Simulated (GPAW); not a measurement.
**ethene-1,2-dithiol between two Pd chains: relaxation, then transmission at several levels**

Aim: the conductance of ethene-1,2-dithiol between two Pd chains after relaxation, and whether geometry, basis or functional moves it most.

Calculated with GPAW 26.7.0; GPAW LCAO, PAW setups; relaxation of the junction within the symmetry of its start, lead ends held, in the first sound run; inputs show where later runs differ.

Most raw output is cut from this account.

### 1. Starting point

The cell holds 22 atoms: 16 Pd, 2 S, 2 H and 2 C. Cell: a = 9.444 Å, b = 9.000 Å, c = 44.421 Å, α = 90.0°, β = 90.0°, γ = 90.0°. Regions: left lead, 8 atoms (8 Pd); channel, 6 atoms (2 S, 2 H and 2 C); right lead, 8 atoms (8 Pd). Vacuum lies along a and b. The structure is stacked along c, and the current runs across the ab planes.

### 2. Relaxation

Transmission follows bond lengths closely, so the atoms between the held lead ends are relaxed first, within whatever symmetry the start has.

run.py

```python
import json
from ase import Atoms
from ase.constraints import FixAtoms
from ase.optimize import BFGS
from gpaw import GPAW, FermiDirac

device = Atoms(
    ['Pd', 'Pd', 'Pd', 'Pd', 'Pd', 'Pd', 'Pd', 'Pd', 'S', 'H', 'C', 'C', 'H', 'S', 'Pd', 'Pd', 'Pd', 'Pd', 'Pd', 'Pd', 'Pd', 'Pd'],
    positions=[
        [4.72211, 4.50000, 1.25000],
        [4.72211, 4.50000, 3.75000],
        [4.72211, 4.50000, 6.25000],
        [4.72211, 4.50000, 8.75000],
        [4.72211, 4.50000, 11.25000],
        [4.72211, 4.50000, 13.75000],
        [4.72211, 4.50000, 16.25000],
        [4.72211, 4.50000, 18.75000],
        [3.25000, 4.50000, 20.62011],
        [6.03060, 4.50000, 21.39285],
        [4.05516, 4.50000, 22.15235],
        [5.38905, 4.50000, 22.26889],
        [3.41361, 4.50001, 23.02838],
        [6.19421, 4.50001, 23.80113],
        [4.72211, 4.50000, 25.67123],
        [4.72211, 4.50000, 28.17123],
        [4.72211, 4.50000, 30.67123],
        [4.72211, 4.50000, 33.17123],
        [4.72211, 4.50000, 35.67123],
        [4.72211, 4.50000, 38.17123],
        [4.72211, 4.50000, 40.67123],
        [4.72211, 4.50000, 43.17123]],
    cell=[[9.44421, 0.0, 0.0], [0.0, 9.0, 0.0], [0.0, 0.0, 44.42123]],
    pbc=True)

device.set_constraint(FixAtoms([0, 1, 2, 3, 4, 5, 6, 15, 16, 17, 18, 19, 20, 21]))
device.calc = GPAW(mode='lcao', basis='dzp', xc='PBE', h=0.18,
                   kpts={'size': (1, 1, 2), 'gamma': True},
                   symmetry={'tolerance': 1e-3, 'extra_ids': [1, 1, 1, 1, 1, 1, 1, 0, 0, 0, 0, 0, 0, 0, 0, 1, 1, 1, 1, 1, 1, 1]},
                   occupations=FermiDirac(0.1), maxiter=250,
                   mixer=dict(beta=0.1, nmaxold=8, weight=100.0),
                   convergence=dict(density=0.0001), txt='relax.txt')
path = []
opt = BFGS(device, maxstep=0.15)
opt.attach(lambda: path.append((device.get_potential_energy(), device.positions.tolist(), device.get_forces().tolist())))
relaxed = bool(opt.run(fmax=0.05, steps=50))
json.dump(dict(relaxed=relaxed, path=path, positions=device.positions.tolist(), moments=device.get_magnetic_moments().tolist(),
               forces=device.get_forces(apply_constraint=False).tolist()), open('result.json', 'w'))
```

Run with:

```
OMP_NUM_THREADS=1 OPENBLAS_NUM_THREADS=1 python run.py
```

Run time: 87 min. Hardware: 1 thread of Arm Neoverse V1, shared host; peak memory 2.4 GiB.

Relaxation path (22 of 30):

| step | energy less that of the first step (eV) | largest force (eV/Å) |
| --- | --- | --- |
| 1 | 0.0000 | 3.1182 |
| 2 | -0.1934 | 0.9353 |
| 4 | -0.3002 | 0.5225 |
| 5 | -0.3119 | 0.3984 |
| 7 | -0.3295 | 0.2024 |
| 8 | -0.3341 | 0.1866 |
| 9 | -0.3378 | 0.2008 |
| 11 | -0.3456 | 0.2647 |
| 12 | -0.3514 | 0.2955 |
| 13 | -0.3577 | 0.3989 |
| 15 | -0.4353 | 0.4557 |
| 16 | -0.4787 | 0.5576 |
| 18 | -0.5493 | 0.4406 |
| 19 | -0.5676 | 0.3005 |
| 20 | -0.5798 | 0.2222 |
| 22 | -0.5821 | 0.1620 |
| 23 | -0.5842 | 0.1426 |
| 24 | -0.5520 | 1.2354 |
| 26 | -0.5931 | 0.1542 |
| 27 | -0.5940 | 0.1250 |
| 29 | -0.5944 | 0.0837 |
| 30 | -0.5945 | 0.0452 |

The atoms that moved most (Å):

| atom | dx | dy | dz | length |
| --- | --- | --- | --- | --- |
| Pd8 | 0.821 | 0.000 | -0.001 | 0.821 |
| Pd15 | -0.821 | 0.000 | 0.001 | 0.821 |
| S14 | -0.565 | 0.000 | 0.448 | 0.721 |
| S9 | 0.565 | 0.000 | -0.448 | 0.721 |
| H13 | -0.240 | 0.000 | -0.568 | 0.616 |
| H10 | 0.240 | 0.000 | 0.568 | 0.616 |
| C12 | -0.058 | 0.000 | 0.293 | 0.298 |
| C11 | 0.058 | 0.000 | -0.293 | 0.298 |

The relaxation lowered the energy of the cell by 0.594 eV (energies extrapolated to zero smearing; the optimiser's log prints free energies). The largest force left on a free atom is 0.045 eV/Å.

### 3. GPAW, dzp

Localised orbitals split the wire into layers that couple to their neighbours alone, which is what the Green's function method needs; double zeta with polarisation is the usual level for numbers.

This step: GPAW LCAO, PAW setups; Landauer transmission from Green's functions with principal layers (ASE), zero bias (GPAW 26.7.0).

run.py

```python
import json
import numpy as np
from ase import Atoms
from ase.transport.calculators import TransportCalculator
from gpaw import GPAW, FermiDirac
from gpaw.lcao.tools import get_lcao_hamiltonian
from scipy.linalg import eigh

# The junction with lead layers at both ends, along the third cell vector
device = Atoms(
    ['Pd', 'Pd', 'Pd', 'Pd', 'Pd', 'Pd', 'Pd', 'Pd', 'S', 'H', 'C', 'C', 'H', 'S', 'Pd', 'Pd', 'Pd', 'Pd', 'Pd', 'Pd', 'Pd', 'Pd'],
    positions=[
        [4.72211, 4.50000, 1.25000],
        [4.72211, 4.50000, 3.75000],
        [4.72211, 4.50000, 6.25000],
        [4.72211, 4.50000, 8.75000],
        [4.72211, 4.50000, 11.25000],
        [4.72211, 4.50000, 13.75000],
        [4.72211, 4.50000, 16.25000],
        [5.54285, 4.50000, 18.74941],
        [3.81485, 4.50000, 20.17167],
        [6.27046, 4.50000, 21.96065],
        [4.11281, 4.50000, 21.85965],
        [5.33140, 4.50000, 22.56159],
        [3.17375, 4.50001, 22.46058],
        [5.62936, 4.50001, 24.24957],
        [3.90137, 4.50000, 25.67182],
        [4.72211, 4.50000, 28.17123],
        [4.72211, 4.50000, 30.67123],
        [4.72211, 4.50000, 33.17123],
        [4.72211, 4.50000, 35.67123],
        [4.72211, 4.50000, 38.17123],
        [4.72211, 4.50000, 40.67123],
        [4.72211, 4.50000, 43.17123]],
    cell=[[9.44421, 0.0, 0.0], [0.0, 9.0, 0.0], [0.0, 0.0, 44.42123]],
    pbc=True)

# One principal layer of the lead: the first 5 atoms of the device
lead = Atoms(
    ['Pd', 'Pd', 'Pd', 'Pd', 'Pd'],
    positions=[
        [4.72211, 4.50000, 1.25000],
        [4.72211, 4.50000, 3.75000],
        [4.72211, 4.50000, 6.25000],
        [4.72211, 4.50000, 8.75000],
        [4.72211, 4.50000, 11.25000]],
    cell=[[9.44421, 0.0, 0.0], [0.0, 9.0, 0.0], [0.0, 0.0, 12.5]],
    pbc=True)

settings = dict(mode='lcao', basis='dzp', xc='PBE', h=0.2,
                occupations=FermiDirac(0.1), maxiter=250,
                mixer=dict(beta=0.1, nmaxold=8, weight=100.0),
                convergence=dict(density=0.0001))
energies = np.arange(-2, 2 + 1e-9, 0.025)
eta = 0.0001
n1, n2 = 1, 1
# k and -k transmit alike, so half of the mesh across the current serves
mesh = [(i, j) for i in range(n1) for j in range(n2) if (i, j) <= (-i % n1, -j % n2)]
weights = np.array([1 if (i, j) == (-i % n1, -j % n2) else 2 for i, j in mesh]) / (n1 * n2)


def ground_state(atoms, size, txt):
    atoms.calc = GPAW(kpts={'size': size, 'gamma': True}, symmetry={'tolerance': 1e-3}, txt=txt, **settings)
    atoms.get_potential_energy()
    return atoms.calc.get_fermi_level()


def blocks(atoms, fermi, points, nz, cells):
    """H - E_F S and S between cell 0 and the cells above it, at each point across the current."""
    kz = np.arange(nz) / nz
    calc = atoms.calc.fixed_density(kpts=[(*k, z) for k in points for z in kz], symmetry='off', txt=None)
    H, S = get_lcao_hamiltonian(calc)
    H = (H - fermi * S).reshape(len(H), len(points), nz, *S.shape[1:])
    S = S.reshape(H.shape[1:])
    phases = [np.exp(-2j * np.pi * kz * R) / nz for R in cells]
    return [(np.einsum('skzij,z->ksij', H, p), np.einsum('kzij,z->kij', S, p)) for p in phases]


def pair(a, b):
    return np.block([[a, b], [b.T.conj(), a]])


def count_channels(h, s, cells, nk=240):
    """Half the number of times that the lead's bands cross each energy, unfolded to its shortest repeat."""
    b = len(h) // cells
    bands = []
    for k in (np.arange(nk + 1) + 0.5) / nk:
        hk, sk = h[:b, :b].copy(), s[:b, :b].copy()
        for R in range(1, cells):
            phase, block = np.exp(2j * np.pi * k * R), slice(R * b, (R + 1) * b)
            hk += h[:b, block] * phase + (h[:b, block] * phase).T.conj()
            sk += s[:b, block] * phase + (s[:b, block] * phase).T.conj()
        w, u = eigh(sk)
        x = u[:, w > 1e-5] / w[w > 1e-5]**0.5  # drop near-dependent combinations
        bands.append(np.r_[eigh(x.T.conj() @ hk @ x, eigvals_only=True), [1e9] * (w <= 1e-5).sum()])
    below = np.array(bands)[:, :, None] < energies
    return (below[1:] != below[:-1]).sum((0, 1)) / 2


fermi_lead = ground_state(lead, (1, 1, 9), 'lead.txt')
fermi_device = ground_state(device, (1, 1, 2), 'device.txt')
T, channels, eigen, tail, misfit, shifts = [], [], [], 0.0, 0.0, []
for first in range(0, len(mesh), 229):
    points = [(i / n1, j / n2) for i, j in mesh[first:first + 229]]
    (H0k, S0k), (H1k, S1k), (H2k, _) = blocks(lead, fermi_lead, points, 5, range(3))
    [(Hk, Sk)] = blocks(device, fermi_device, points, 2, [0])
    tail = max(tail, abs(H2k).max())
    for H0, S0, H1, S1, H, S in zip(H0k, S0k, H1k, S1k, Hk, Sk):
        n = len(S0)
        # Shift the lead onto the potential of the device's first layer
        shift = ((H[:, 0, 0] - H0[:, 0, 0]) / S0[0, 0]).real.mean()
        shifts.append(shift)
        misfit = max(misfit, abs(H[:, :n, :n] - H0 - shift * S0).max())
        Tk, Ck, Ek = [], [], []
        for s in range(len(H)):
            t = s % len(H0)  # a lead without moments serves both spins
            h1, s1 = pair(H0[t] + shift * S0, H1[t] + shift * S1), pair(S0, S1)
            leads = dict(h1=h1, s1=s1, energies=energies, eta=eta, eta1=eta, eta2=eta)
            calc = TransportCalculator(h=H[s], s=S, eigenchannels=3, **leads)
            Tk.append(calc.get_transmission())
            Ek.append(np.sort(calc.eigenchannels_ne, axis=0)[::-1])
            Ck.append(count_channels(h1, s1, 10))
        T.append(Tk)
        channels.append(Ck)
        eigen.append(Ek)
T, channels = np.array(T), np.array(channels)
mean, open_channels = np.einsum('kse,k->se', T, weights), np.einsum('kse,k->se', channels, weights)

print(f'basis functions: device {len(S)}, principal layer {n}')
print(f'Fermi level: lead {fermi_lead:.4f} eV, device {fermi_device:.4f} eV; lead shifted by {np.mean(shifts):.4f} eV')
print(f'largest coupling past the next layer {tail:.2e} eV, largest misfit of the first layer {misfit:.3f} eV')
print('  E-E_F (eV)   ' + 'T (one spin)  channels')
for e, t, c in zip(energies, mean.T, open_channels.T):
    print(f'{e:10.3f}  ', *[f'{x:11.4e}' for x in t], *[f'{x:9.4f}' for x in c])

kT = 8.617333e-5 * 300
fine = np.linspace(energies[0], energies[-1], 4001)
both = np.exp(np.interp(fine, energies, np.log(np.maximum(mean.sum(0) * 2 / len(mean), 1e-30))))
fermi = lambda mu: 1 / (1 + np.exp(np.clip((fine - mu) / kT, -200, 200)))
slope = fermi(0) * (1 - fermi(0)) / kT
G = np.trapezoid(both * slope, fine) / 2
seebeck = -np.trapezoid(both * slope * fine, fine) / (2 * G * 300) * 1e6
print(f'conductance at 300 K: {G:.5g} G0 a cell; thermopower {seebeck:.4g} uV/K')
bias = [0.1, 0.2, 0.5, 1.0, 1.5, 2.0]
current = [38.74 * np.trapezoid(both * (fermi(V / 2) - fermi(-V / 2)), fine) for V in bias]
for V, I in zip(bias, current):
    print(f'current from the zero-bias T(E) at {V} V: {I:.5g} uA')
zero = abs(energies).argmin()
json.dump(dict(energies=energies.tolist(), T=mean.tolist(), channels=open_channels.tolist(), G=G, seebeck=seebeck,
               bias=bias, current=current, tail=tail, misfit=misfit, shift=np.mean(shifts), n_device=len(S), n_lead=n,
               fermi=[fermi_lead, fermi_device], energy=device.get_potential_energy(),
               moments=device.get_magnetic_moments().tolist(), mesh=mesh, weights=weights.tolist(),
               T_k=T[:, :, zero].tolist(), eigen=np.array(eigen[0]).tolist()), open('result.json', 'w'))
```

Wall time 6 min (1 thread); peak memory 1.9 GiB.

This step gave:

```
conductance                                             : 0.1558 G₀
largest coupling past the next principal layer          : 1.07e-4 eV
largest misfit of the first principal layer             : 0.02170 eV
shift that aligns the lead                              : -0.002171 eV
basis functions of the junction                         : 494
basis functions of a principal layer                    : 135
transmission at the Fermi level (one spin)              : 0.1586
open channels of the lead at the Fermi level (one spin) : 4
```

One spin. Transmission, zone mean against energy, zero at the Fermi level:

| energy (eV) | transmission, zone mean |
| --- | --- |
| -2.000 | 0.102 |
| -1.900 | 0.809 |
| -1.875 | 0.946 |
| -1.800 | 0.264 |
| -1.700 | 0.264 |
| -1.600 | 0.340 |
| -1.500 | 0.420 |
| -1.450 | 0.436 |
| -1.400 | 0.420 |
| -1.300 | 0.286 |
| -1.200 | 0.131 |
| -1.100 | 0.131 |
| -1.075 | 0.753 |
| -1.000 | 0.0474 |
| -0.900 | 0.0716 |
| -0.800 | 0.105 |
| -0.700 | 0.129 |
| -0.600 | 0.142 |
| -0.500 | 0.280 |
| -0.475 | 0.508 |
| -0.400 | 0.0998 |
| -0.300 | 0.0814 |
| -0.200 | 0.0880 |
| -0.100 | 0.113 |
| 0.000 | 0.159 |
| 0.075 | 0.194 |
| 0.100 | 0.173 |
| 0.200 | 0.0211 |
| 0.300 | 0.0152 |
| 0.400 | 0.0123 |
| 0.500 | 0.0103 |
| 0.600 | 0.00865 |
| 0.700 | 0.00711 |
| 0.800 | 0.00563 |
| 0.900 | 0.00419 |
| 1.000 | 0.00286 |
| 1.100 | 0.00168 |
| 1.200 | 7.4e-4 |
| 1.300 | 1.4e-4 |
| 1.400 | 2.7e-5 |
| 1.500 | 5.7e-4 |
| 1.600 | 0.00194 |
| 1.700 | 0.00432 |
| 1.800 | 0.00783 |
| 1.900 | 0.0125 |
| 2.000 | 0.0183 |

Crossings of the lead's bands, unfolded to its shortest repeat. Table of open channels, zone mean by energy, zero at the Fermi level:

| energy (eV) | open channels, zone mean |
| --- | --- |
| -2.000 | 3 |
| -1.900 | 3 |
| -1.800 | 3 |
| -1.700 | 3 |
| -1.600 | 3 |
| -1.500 | 3 |
| -1.400 | 3 |
| -1.300 | 3 |
| -1.200 | 3 |
| -1.100 | 3 |
| -1.000 | 5 |
| -0.900 | 5 |
| -0.800 | 5 |
| -0.700 | 5 |
| -0.600 | 5 |
| -0.500 | 5 |
| -0.400 | 4 |
| -0.300 | 4 |
| -0.200 | 4 |
| -0.100 | 4 |
| 0.000 | 4 |
| 0.100 | 4 |
| 0.200 | 1 |
| 0.300 | 1 |
| 0.400 | 1 |
| 0.500 | 1 |
| 0.600 | 1 |
| 0.700 | 1 |
| 0.800 | 1 |
| 0.900 | 1 |
| 1.000 | 1 |
| 1.100 | 1 |
| 1.200 | 1 |
| 1.300 | 1 |
| 1.400 | 1 |
| 1.500 | 1 |
| 1.600 | 1 |
| 1.700 | 1 |
| 1.800 | 1 |
| 1.900 | 1 |
| 2.000 | 1 |

Not self-consistent under bias; the bias window is split evenly. Table of current through one cell, from the zero-bias transmission by bias:

| bias (V) | current through one cell, from the zero-bias transmission (μA) |
| --- | --- |
| 0.100 | 1.19 |
| 0.200 | 2.25 |
| 0.500 | 3.96 |
| 1.000 | 7.06 |
| 1.500 | 10.2 |
| 2.000 | 11.9 |

Transmission of the three most open eigenchannels against energy, zero at the Fermi level:

| energy (eV) | channel 1 | channel 2 | channel 3 |
| --- | --- | --- | --- |
| -2.000 | 0.0796 | 0.0202 | 0.00233 |
| -1.800 | 0.145 | 0.116 | 0.00360 |
| -1.600 | 0.291 | 0.0447 | 0.00510 |
| -1.400 | 0.373 | 0.0399 | 0.00699 |
| -1.200 | 0.0949 | 0.0273 | 0.00921 |
| -1.000 | 0.0238 | 0.0186 | 0.00481 |
| -0.800 | 0.0849 | 0.0124 | 0.00799 |
| -0.600 | 0.0589 | 0.0453 | 0.0373 |
| -0.400 | 0.0581 | 0.0313 | 0.0102 |
| -0.200 | 0.0604 | 0.0234 | 0.00390 |
| 0.000 | 0.0927 | 0.0647 | 0.00107 |
| 0.200 | 0.0211 | 6.6e-9 | 3.1e-11 |
| 0.400 | 0.0123 | 6.8e-9 | 0 |
| 0.600 | 0.00865 | 6.9e-9 | 0 |
| 0.800 | 0.00563 | 7.1e-9 | 0 |
| 1.000 | 0.00286 | 7.3e-9 | 0 |
| 1.200 | 7.4e-4 | 7.6e-9 | 0 |
| 1.400 | 2.7e-5 | 5.2e-9 | 0 |
| 1.600 | 0.00194 | 7.0e-9 | 0 |
| 1.800 | 0.00783 | 7.1e-9 | 0 |
| 2.000 | 0.0183 | 6.9e-9 | 0 |

Couplings past the next layer reach 1.1e-4 eV, small enough to drop; the matrix elements of the cell's first layer differ from the bulk lead's by up to 0.022 eV. That layer keeps its own values in the calculation, and only beyond it is the lead taken as perfect. The Fermi levels of lead and junction count from different zeros of potential, one for each periodic cell; with both set to zero, the small remaining shift is what aligns them. By hand: G = 0.1558 × 77.48 μS = 12.1 μS, a resistance of 82.8 kΩ; at 0.1 V a linear junction would pass 1.21 μA, and the integral over the bias window gives 1.19 μA.

### 4. GPAW, szp: basis = "szp(dzp)"

The second zeta is dropped, the polarisation orbitals stay.

run.py: that of step 3 with these lines changed.

```diff
@@ -49,3 +49,3 @@
 
-settings = dict(mode='lcao', basis='dzp', xc='PBE', h=0.2,
+settings = dict(mode='lcao', basis='szp(dzp)', xc='PBE', h=0.2,
                 occupations=FermiDirac(0.1), maxiter=250,
```

Run time: 3.5 min. Hardware: 1 thread; peak memory 1.8 GiB.

This step gave:

| Quantity | Value |
| --- | --- |
| conductance | 0.09831 G₀ |
| largest coupling past the next principal layer | 1.09e-4 eV |
| largest misfit of the first principal layer | 0.05196 eV |
| shift that aligns the lead | -6.23e-4 eV |
| basis functions of the junction | 284 |
| basis functions of a principal layer | 75 |
| transmission at the Fermi level (one spin) | 0.1178 |

One spin. Table of transmission, zone mean by energy, zero at the Fermi level:

| energy (eV) | transmission, zone mean |
| --- | --- |
| -2.000 | 0.227 |
| -1.950 | 0.913 |
| -1.900 | 0.249 |
| -1.800 | 0.220 |
| -1.700 | 0.290 |
| -1.600 | 0.381 |
| -1.500 | 0.426 |
| -1.400 | 0.326 |
| -1.300 | 0.145 |
| -1.200 | 0.0818 |
| -1.150 | 0.855 |
| -1.100 | 0.0760 |
| -1.000 | 0.0312 |
| -0.900 | 0.0405 |
| -0.800 | 0.0823 |
| -0.700 | 0.109 |
| -0.600 | 0.847 |
| -0.500 | 0.203 |
| -0.475 | 0.234 |
| -0.400 | 0.141 |
| -0.300 | 0.0727 |
| -0.200 | 0.0875 |
| -0.100 | 0.113 |
| 0.000 | 0.118 |
| 0.100 | 0.0149 |
| 0.200 | 0.00909 |
| 0.300 | 0.00692 |
| 0.400 | 0.00575 |
| 0.500 | 0.00497 |
| 0.600 | 0.00431 |
| 0.700 | 0.00366 |
| 0.800 | 0.00298 |
| 0.900 | 0.00227 |
| 1.000 | 0.00158 |
| 1.100 | 9.5e-4 |
| 1.200 | 4.3e-4 |
| 1.300 | 9.3e-5 |
| 1.400 | 7.2e-6 |
| 1.500 | 2.7e-4 |
| 1.600 | 9.7e-4 |
| 1.700 | 0.00224 |
| 1.800 | 0.00419 |
| 1.900 | 0.00693 |
| 2.000 | 0.0105 |

Not self-consistent under bias; the bias window is split evenly. The current through one cell, from the zero-bias transmission by bias:

| bias (V) | current through one cell, from the zero-bias transmission (μA) |
| --- | --- |
| 0.100 | 0.729 |
| 0.200 | 1.33 |
| 0.500 | 2.57 |
| 1.000 | 5.20 |
| 1.500 | 8.46 |
| 2.000 | 9.61 |

Table of transmission of the three most open eigenchannels by energy, zero at the Fermi level:

| energy (eV) | channel 1 | channel 2 | channel 3 |
| --- | --- | --- | --- |
| -2.000 | 0.130 | 0.0945 | 0.00277 |
| -1.800 | 0.180 | 0.0366 | 0.00386 |
| -1.600 | 0.344 | 0.0327 | 0.00495 |
| -1.400 | 0.290 | 0.0292 | 0.00626 |
| -1.200 | 0.0467 | 0.0277 | 0.00743 |
| -1.000 | 0.0186 | 0.0104 | 0.00183 |
| -0.800 | 0.0576 | 0.0144 | 0.0102 |
| -0.600 | 0.841 | 0.00547 | 3.3e-4 |
| -0.400 | 0.0710 | 0.0613 | 0.00881 |
| -0.200 | 0.0579 | 0.0245 | 0.00510 |
| 0.000 | 0.0593 | 0.0578 | 6.3e-4 |
| 0.200 | 0.00909 | 2.6e-10 | 0 |
| 0.400 | 0.00575 | 2.7e-10 | 0 |
| 0.600 | 0.00431 | 2.7e-10 | 0 |
| 0.800 | 0.00298 | 2.9e-10 | 0 |
| 1.000 | 0.00158 | 3.1e-10 | 0 |
| 1.200 | 4.3e-4 | 3.9e-10 | 0 |
| 1.400 | 7.2e-6 | 4.2e-10 | 0 |
| 1.600 | 9.7e-4 | 1.4e-10 | 0 |
| 1.800 | 0.00419 | 1.7e-10 | 0 |
| 2.000 | 0.0105 | 1.7e-10 | 0 |

The conductance, 0.0983 G₀, lies 37 % below that of the dzp run.

### 5. Minimal basis

One function for each valence shell of the setup, as for a first survey of a large system.

run.py: that of step 4 with these lines changed.

```diff
@@ -49,3 +49,3 @@
 
-settings = dict(mode='lcao', basis='szp(dzp)', xc='PBE', h=0.2,
+settings = dict(mode='lcao', basis='sz(dzp)', xc='PBE', h=0.2,
                 occupations=FermiDirac(0.1), maxiter=250,
```

Elapsed: 2.6 min, on 1 thread; peak memory 1.7 GiB.

Numbers from this step:

```yaml
conductance: 0.1176 G₀
largest_misfit_of_the_first_principal_layer: 0.02644 eV
shift_that_aligns_the_lead: -7.15e-4 eV
basis_functions_of_the_junction: 210
basis_functions_of_a_principal_layer: 60
transmission_at_the_fermi_level_one_spin: 0.1434
```

One spin. The transmission, zone mean by energy, zero at the Fermi level:

| energy (eV) | transmission, zone mean |
| --- | --- |
| -2.000 | 0.173 |
| -1.925 | 0.868 |
| -1.900 | 0.423 |
| -1.800 | 0.215 |
| -1.700 | 0.253 |
| -1.600 | 0.336 |
| -1.500 | 0.440 |
| -1.400 | 0.507 |
| -1.300 | 0.444 |
| -1.200 | 0.266 |
| -1.100 | 0.463 |
| -1.075 | 0.948 |
| -1.000 | 0.115 |
| -0.900 | 0.0380 |
| -0.800 | 0.0721 |
| -0.700 | 0.102 |
| -0.600 | 0.201 |
| -0.575 | 0.290 |
| -0.500 | 0.136 |
| -0.450 | 0.271 |
| -0.400 | 0.214 |
| -0.300 | 0.0841 |
| -0.200 | 0.0906 |
| -0.100 | 0.116 |
| 0.000 | 0.143 |
| 0.100 | 0.0133 |
| 0.200 | 0.00647 |
| 0.300 | 0.00421 |
| 0.400 | 0.00301 |
| 0.500 | 0.00222 |
| 0.600 | 0.00159 |
| 0.700 | 0.00105 |
| 0.800 | 5.9e-4 |
| 0.900 | 2.3e-4 |
| 1.000 | 2.8e-5 |
| 1.100 | 3.2e-5 |
| 1.200 | 3.1e-4 |
| 1.300 | 9.3e-4 |
| 1.400 | 0.00197 |
| 1.500 | 0.00351 |
| 1.600 | 0.00565 |
| 1.700 | 0.00846 |
| 1.800 | 0.0120 |
| 1.900 | 0.0163 |
| 2.000 | 0.0214 |

The conductance, 0.118 G₀, lies 25 % below that of the dzp run.

(Part 1 of 2 ends here.)

[Logs are printed without paths, hosts, clocks, repeated set-up lines and the standing remarks that a program may print on its own settings, such as how far it seeks lower states.]

[Hosts, paths, dates, database ids (printed as entryN), source tags and the programs' standing remarks are cut or masked in the printed files.]
